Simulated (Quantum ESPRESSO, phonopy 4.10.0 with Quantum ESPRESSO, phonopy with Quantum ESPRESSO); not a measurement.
# WSe2, 3 layers: zone-centre modes from displaced atoms, part 2 of 2

Is this structure of WSe2, 3 layers stable at the zone centre?

Quantum ESPRESSO 7.5; DFT LDA, plane waves, GBRV ultrasoft pseudopotentials (first level; the others are named where they enter).

So far. Step 4 (Force constants by phonopy, Quantum ESPRESSO LDA (own …): The lowest optical mode at Γ lies at 13 cm⁻¹. The 6 lowest optical modes, in which whole layers slide or breathe, lie at 13, 19, 22 and 33 cm⁻¹.

## (7) From forces to phonons, Quantum ESPRESSO PBEsol (own cell)

Level of this step: DFT PBEsol, plane waves, GBRV ultrasoft pseudopotentials (phonopy 4.10.0 with Quantum ESPRESSO).

Input file phonons.py:

```python
import numpy as np
import phonopy

ph = phonopy.load('phonopy_disp.yaml', produce_fc=False, is_nac=False)
f = np.load('forces.npy')
ph.forces = f - f.mean(axis=1, keepdims=True)
ph.produce_force_constants()
ph.symmetrize_force_constants()
ph.run_qpoints([[0, 0, 0]])
print('THz', np.round(ph.qpoints.frequencies[0], 3))
ph.set_irreps([0, 0, 0], degeneracy_tolerance=0.05)
ph.show_irreps()
```

Command:

```sh
$ python phonons.py
```

Output:

```text
THz [-0.     0.     0.     0.289  0.289  0.403  0.519  0.519  0.711  5.192
  5.192  5.205  5.205  5.215  5.215  7.373  7.373  7.391  7.391  7.392
  7.392  7.428  7.442  7.451  9.206  9.236  9.238]

-------------------------------
  Irreducible representations
-------------------------------
q-point: [0. 0. 0.]
Point group: -6m2
Point group at q-point: -6m2

Original rotation matrices:

     1         2         3         4         5         6
 --------  --------  --------  --------  --------  --------
  1  0  0  -1  1  0   0 -1  0   1  0  0  -1  1  0   0 -1  0
  0  1  0  -1  0  0   1 -1  0   0  1  0  -1  0  0   1 -1  0
  0  0  1   0  0 -1   0  0  1   0  0 -1   0  0  1   0  0 -1

     7         8         9        10        11        12
 --------  --------  --------  --------  --------  --------
  0 -1  0   1  0  0  -1  1  0   0 -1  0   1  0  0  -1  1  0
 -1  0  0   1 -1  0   0  1  0  -1  0  0   1 -1  0   0  1  0
  0  0 -1   0  0  1   0  0 -1   0  0  1   0  0 -1   0  0  1

Transformation matrix:

 1.000  0.000  0.000
 0.000  1.000  0.000
 0.000  0.000  1.000

Rotation matrices after transformation matrix:

     E        S3        C3        sgh       C3        S3
 --------  --------  --------  --------  --------  --------
  1  0  0  -1  1  0   0 -1  0   1  0  0  -1  1  0   0 -1  0
  0  1  0  -1  0  0   1 -1  0   0  1  0  -1  0  0   1 -1  0
  0  0  1   0  0 -1   0  0  1   0  0 -1   0  0  1   0  0 -1

    C'2       sgv       C'2       sgv       C'2       sgv
 --------  --------  --------  --------  --------  --------
  0 -1  0   1  0  0  -1  1  0   0 -1  0   1  0  0  -1  1  0
 -1  0  0   1 -1  0   0  1  0  -1  0  0   1 -1  0   0  1  0
  0  0 -1   0  0  1   0  0 -1   0  0  1   0  0 -1   0  0  1

Character table:

  1 (  -0.000): Not found. Try adjusting tolerance value in IRREPS.
    ( 3,   0.0) ( 2, 180.0) ( 0,   0.0) ( 1,   0.0) ( 0,   0.0) ( 2, 180.0)
    ( 1, 180.0) ( 1,   0.0) ( 1, 180.0) ( 1,   0.0) ( 1, 180.0) ( 1,   0.0)

  4 (   0.289): E''
    ( 2,   0.0) ( 1,   0.0) ( 1, 180.0) ( 2, 180.0) ( 1, 180.0) ( 1,   0.0)
    ( 0,   0.0) ( 0,   0.0) ( 0,   0.0) ( 0,   0.0) ( 0,   0.0) ( 0,   0.0)

  6 (   0.403): A1'
    ( 1,   0.0) ( 1,   0.0) ( 1,   0.0) ( 1,   0.0) ( 1,   0.0) ( 1,   0.0)
    ( 1,   0.0) ( 1,   0.0) ( 1,   0.0) ( 1,   0.0) ( 1,   0.0) ( 1,   0.0)

  7 (   0.519): E'
    ( 2,   0.0) ( 1, 180.0) ( 1, 180.0) ( 2,   0.0) ( 1, 180.0) ( 1, 180.0)
    ( 0,   0.0) ( 0,   0.0) ( 0,   0.0) ( 0,   0.0) ( 0,   0.0) ( 0,   0.0)

  9 (   0.711): A2''
    ( 1,   0.0) ( 1, 180.0) ( 1,   0.0) ( 1, 180.0) ( 1,   0.0) ( 1, 180.0)
    ( 1, 180.0) ( 1,   0.0) ( 1, 180.0) ( 1,   0.0) ( 1, 180.0) ( 1,   0.0)

 10 (   5.192): Not found. Try adjusting tolerance value in IRREPS.
    ( 6,   0.0) ( 1,   0.0) ( 3, 180.0) ( 2, 180.0) ( 3, 180.0) ( 1,   0.0)
    ( 0,   0.0) ( 0,   0.0) ( 0,   0.0) ( 0,   0.0) ( 0,   0.0) ( 0,   0.0)

 16 (   7.373): Not found. Try adjusting tolerance value in IRREPS.
    ( 9,   0.0) ( 0,   0.0) ( 0,   0.0) ( 3,   0.0) ( 0,   0.0) ( 0,   0.0)
    ( 1,   0.0) ( 3,   0.0) ( 1,   0.0) ( 3,   0.0) ( 1,   0.0) ( 3,   0.0)

 25 (   9.206): Not found. Try adjusting tolerance value in IRREPS.
    ( 3,   0.0) ( 1, 180.0) ( 3,   0.0) ( 1, 180.0) ( 3,   0.0) ( 1, 180.0)
    ( 1, 180.0) ( 3,   0.0) ( 1, 180.0) ( 3,   0.0) ( 1, 180.0) ( 3,   0.0)
```

Numbers from this step:

```yaml
highest_optical_zone_centre_mode_no_lo_to_term: 308.2 cm⁻¹
lowest_optical_zone_centre_mode: 9.63 cm⁻¹
```

No LO-TO term; unit eigenvectors of the mass-weighted matrix. Modes at Γ, with each element's share of the kinetic energy:

| mode | frequency (cm⁻¹) | W % | Se % |
| --- | --- | --- | --- |
| 1 | 0.0 | 54 | 46 |
| 2 | 0.0 | 54 | 46 |
| 3 | 0.0 | 54 | 46 |
| 4 | 9.6 | 54 | 46 |
| 5 | 9.6 | 54 | 46 |
| 6 | 13.4 | 54 | 46 |
| 7 | 17.3 | 54 | 46 |
| 8 | 17.3 | 54 | 46 |
| 9 | 23.7 | 54 | 46 |
| 10 | 173.2 | 0 | 100 |
| 11 | 173.2 | 0 | 100 |
| 12 | 173.6 | 0 | 100 |
| 13 | 173.6 | 0 | 100 |
| 14 | 174.0 | 0 | 100 |
| 15 | 174.0 | 0 | 100 |
| 16 | 245.9 | 46 | 54 |
| 17 | 245.9 | 46 | 54 |
| 18 | 246.6 | 46 | 54 |
| 19 | 246.6 | 46 | 54 |
| 20 | 246.6 | 46 | 54 |
| 21 | 246.6 | 46 | 54 |
| 22 | 247.8 | 0 | 100 |
| 23 | 248.2 | 0 | 100 |
| 24 | 248.5 | 0 | 100 |
| 25 | 307.1 | 46 | 54 |
| 26 | 308.1 | 46 | 54 |
| 27 | 308.2 | 46 | 54 |

The highest optical mode goes from 312 cm⁻¹ in the first level to 308 cm⁻¹, in a cell 1.3 % larger, which alone would push it that way. The 6 lowest optical modes, in which whole layers slide or breathe, lie at 10, 13, 17 and 24 cm⁻¹.

## (8) The two compared: Quantum ESPRESSO LDA GBRV ultrasoft 40 (own cell) and Quantum ESPRESSO PBEsol GBRV ultrasoft 40 (own cell)

Modes are matched by rank at each shared wavevector, so modes of unlike symmetry can be paired where their order differs.

Numbers from this step:

* root-mean-square difference: 3.87 cm⁻¹
* largest difference: 9.74 cm⁻¹

The 12 of 24 modes that differ most. Frequencies side by side:

| q (reciprocal lattice) | mode | Quantum ESPRESSO LDA GBRV ultrasoft 40 (own cell) (cm⁻¹) | Quantum ESPRESSO PBEsol GBRV ultrasoft 40 (own cell) (cm⁻¹) |
| --- | --- | --- | --- |
| 0 0 0 | 6 | 19.48 | 13.44 |
| 0 0 0 | 7 | 22.06 | 17.31 |
| 0 0 0 | 8 | 22.06 | 17.31 |
| 0 0 0 | 9 | 33.46 | 23.72 |
| 0 0 0 | 18 | 249.7 | 246.6 |
| 0 0 0 | 19 | 249.7 | 246.6 |
| 0 0 0 | 20 | 249.7 | 246.6 |
| 0 0 0 | 21 | 249.7 | 246.6 |
| 0 0 0 | 23 | 251.7 | 248.2 |
| 0 0 0 | 24 | 252.6 | 248.5 |
| 0 0 0 | 26 | 311.7 | 308.1 |
| 0 0 0 | 27 | 311.7 | 308.2 |

The largest difference on the solved modes is 9.7 cm⁻¹, 3.1 % of the first level's highest frequency, between 33 and 24 cm⁻¹ as paired by rank.

## (9) All levels side by side

Results and cost are set side by side.

Optical modes at the zone centre, no LO-TO term; the CPU times of displaced-cell rows hold their relaxation where they had one. Levels:

| level | volume (Å³/atom) | highest (cm⁻¹) | median (cm⁻¹) | lowest optical (cm⁻¹) | imaginary modes | CPU time (s) |
| --- | --- | --- | --- | --- | --- | --- |
| Quantum ESPRESSO LDA GBRV ultrasoft 40 (own cell) | 31.82 | 311.7 | 212.7 | 12.8 | 0 | 21526 |
| Quantum ESPRESSO PBEsol GBRV ultrasoft 40 (own cell) | 32.24 | 308.2 | 209.9 | 9.6 | 0 | 24140 |

The highest mode spans 308.2 to 311.7 cm⁻¹ over the rows.

## (10) Summary of results

| Property | Result |
| --- | --- |
| space group after relaxation | P-6m2 |
| highest and lowest optical mode, Quantum ESPRESSO LDA GBRV ultrasoft 40 (own cell) | 312 and 13 cm⁻¹ |
| highest and lowest optical mode, Quantum ESPRESSO PBEsol GBRV ultrasoft 40 (own cell) | 308 and 10 cm⁻¹ |
| highest optical zone-centre mode (no LO-TO term) (first level) | 311.7 cm⁻¹ |

**Reading.** With Quantum ESPRESSO LDA the optical modes of WSe2 at the zone centre run from 13 to 312 cm⁻¹, so it is stable at Γ. Each in its own relaxed cell, Quantum ESPRESSO PBEsol GBRV ultrasoft 40 misses Quantum ESPRESSO LDA GBRV ultrasoft 40 by 1.2 % of its highest frequency (root mean square). The rigid-layer modes lie at 13, 19, 22 and 33 cm⁻¹ with LDA; 10, 13, 17 and 24 cm⁻¹ with PBEsol. The shear modes among them rest on in-plane shifts of a few thousandths of an Å and are less sure than the breathing modes. Where modes are paired by rank, a crossing of modes can hide larger changes than these shares show. No row of the table has an imaginary mode at the zone centre; other wavevectors were not solved. These are harmonic frequencies at zero temperature: anharmonic shifts and linewidths and thermal expansion are left out. Spin-orbit coupling is left out, which can matter for the heavy elements here. The sheet is repeated along c with vacuum between and no cut of the Coulomb interaction. The slab follows the bulk's usual stacking. Volumes include the vacuum, so their changes are changes of area. Without a dispersion term the binding between layers is left to the functional's own error: LDA binds by chance, gradient-corrected functionals hardly bind.

Wall times in the study that this comes from, which may hold more runs than are used here (Quantum ESPRESSO, WSe2, 9 atoms, k-mesh 9×9×1), all on 16 threads of Arm Neoverse V1, shared host:

| run | level | supercell | wall time |
| --- | --- | --- | --- |
| relax cell and atoms | LDA | – | 12 min |
| forces on displaced supercells | LDA | 1×1×1 | 10 min |
| forces on displaced supercells | PBEsol | 1×1×1 | 11 min |

[Host names and launcher messages were left out of these logs when they were recorded.]

[Logs are printed without paths, hosts, clocks, repeated set-up lines and the standing remarks that a program may print on its own settings, such as how far it seeks lower states.]

[Hosts, paths, dates, database ids (printed as entryN), source tags and the programs' standing remarks are cut or masked in the printed files.]
